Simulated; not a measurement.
# NiS2 monolayer (2H): heat capacity C_V against temperature, fitted and tested on a withheld row

System: NiS2 monolayer (2H), 1 Ni and 2 S in the cell. Cell as run: a = 3.534, b = 3.534, c = 30.000 Å, angles 90.0, 90.0, 120.0°, 3 atoms. From the study “NiS2 monolayer (2H): from the cell to its phonons”.

Method: DFT PBE, scalar-relativistic, plane waves, PAW; PAW set soft_1. Settings shared by all rows: cutoff 420 eV, 18×18×1 k-mesh, 6×6×1 q-mesh, Methfessel-Paxton occupations, smearing width 0.2 eV, PAW set soft 1. This run has no spin polarisation, although Ni can carry a moment. Values taken over the cell's volume include its vacuum. The program's warnings: eigensolver not converged. The phonon runs are without spin polarisation, although Ni often carries a moment. In a sheet or slab the interpolated bending branch near Γ is rough, since the rotational sum rule isn't imposed. A phonon run warned that its eigensolver left some bands unconverged in a pass. The starting cell was built on a prototype and not taken from a measurement. These are harmonic frequencies at zero temperature: anharmonic shifts, linewidths and thermal expansion are left out.

Harmonic thermodynamic functions per atom, from the density of states. Interpolated from a 6×6×1 q mesh.

The table, with one value held back:

```tsv
temperature (K)	heat capacity C_V (J/mol-atom/K)
0	0.00
100	14.73
200	20.97
300	22.95
400	23.76
500	24.16
600	24.39
700	?
800	24.62
900	24.69
1000	24.73
```

What heat capacity C_V should the row at temperature = 700 K hold? Fit a suitable law to the other rows.

**Law.** At high temperature the harmonic heat capacity approaches 3R as C_V = 3R (1 − Θ²/20T² + b/T⁴), a parabola in 1/T², with Θ the second-moment Debye temperature. Only rows above 0.85 × 3R are used. In symbols, C_V = c0 + c1 w + c2 w², w = 10⁴/T², with heat capacity C_V in J/mol-atom/K.

**Fit.** Least squares on 7 rows gives c0 = 24.9288, c1 = -19.9253 and c2 = 19.0709.

```tsv
temperature (K)	w	computed	fit	computed − fit
300	0.11111	22.95	22.950	0.000
400	0.0625	23.76	23.758	0.002
500	0.04	24.16	24.162	-0.002
600	0.027778	24.39	24.390	0.000
800	0.015625	24.62	24.622	-0.002
900	0.012346	24.69	24.686	0.004
1000	0.01	24.73	24.731	-0.001
```

The intercept, 24.93, stands against 3R = 24.94 J/(mol K). From the linear term, Θ = √(−20 × 10⁴ c1 / c0) = 400 K.

**Prediction.** At temperature = 700 K, w = 0.020408, so the law predicts 24.530 J/mol-atom/K. The computed value is 24.53 J/mol-atom/K, within one unit of its last digit of the prediction. The row lies between fitted rows, so this is an interpolation. The miss is of the size of the rounding of the printed values.

The run (DFPT phonons, PBE, NiS2, 3 atoms, k-mesh 18×18×1, cutoff 420 eV, q-mesh 6×6×1) took 30 min on 8 threads of Arm Neoverse N1, shared host.

[Logs are printed without paths, hosts, clocks, repeated set-up lines and the standing remarks that a program may print on its own settings, such as how far it seeks lower states.]

[Hosts, paths, dates, database ids (printed as entryN), source tags and the programs' standing remarks are cut or masked in the printed files.]
